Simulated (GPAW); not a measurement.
Two runs on BeZn3Te4 (ordered alloy, started on the wurtzite lattice) (P3m1).

The structure was built from a prototype and need not be the compound's stable phase.

```xyz
8
Lattice="4.2688 0.0000 0.0000 -2.1344 3.6969 0.0000 0.0000 0.0000 14.0487" Properties=species:S:1:pos:R:3 pbc="T T T"
Be    0.0000    2.4646    0.0040
Zn    2.1344    1.2323    3.4254
Te    0.0000    2.4646    2.4654
Te    2.1344    1.2323    6.0833
Zn    0.0000    2.4646    7.0359
Zn    2.1344    1.2323   10.6523
Te    0.0000    2.4646    9.6986
Te    2.1344    1.2323   13.3180
```

The structure was relaxed with PBE. The structure type comes from a generator and need not be one that this composition takes. The runs that relaxed it are not among those shown. Spin-orbit coupling is left out unless a run names it.

The first (GPAW, G0W0 on PBE, PAW, 3×3×1 mesh, 167 bands, screening to 48 eV, Godby-Needs plasmon pole) moved the gap on the mesh from 1.47 eV to 2.58 eV.

Q: What gap does the second give (GPAW, one-shot HSE06 on PBE, PAW, 3×3×1 mesh, static)?

2.38 eV, that is −0.19 eV from the first. A hybrid holds a fixed share of exchange, and no screening is computed.

The 3×3×1 mesh is coarse for this cell, which bears on the long-range parts of exchange and screening.

Measured cost of this study's runs, whether or not they are used above (GPAW, BeZn3Te4, 8 atoms, cutoff 600 eV), all on 8 MPI ranks of Arm Neoverse V1, shared host:

| run | level | k-mesh | bands | screening cutoff | frequencies | wall time |
| --- | --- | --- | --- | --- | --- | --- |
| SCF | PBE | 6×6×2 | – | – | – | 53 s |
| states at fixed density | PBE | 3×3×1 | 370 | – | – | 2 min |
| G0W0 | PBE | 3×3×1 | 167 | 48 eV | plasmon pole | 22 s |
| hybrid levels | HSE06 on PBE | 3×3×1 | – | – | – | 3.3 s |

Each time is that of one step. Some steps read the files of earlier runs, which need not all be listed here.

[Paths, hosts, dates, memory and timing lines, banners, echoed tables and standing remarks are left out of the program output.]

[Logs are printed without paths, hosts, clocks, repeated set-up lines and the standing remarks that a program may print on its own settings, such as how far it seeks lower states.]

[Runs of the session that timed out or met a known fault of the program may be left out.]

[Hosts, paths, dates, database ids (printed as entryN), source tags and the programs' standing remarks are cut or masked in the printed files.]
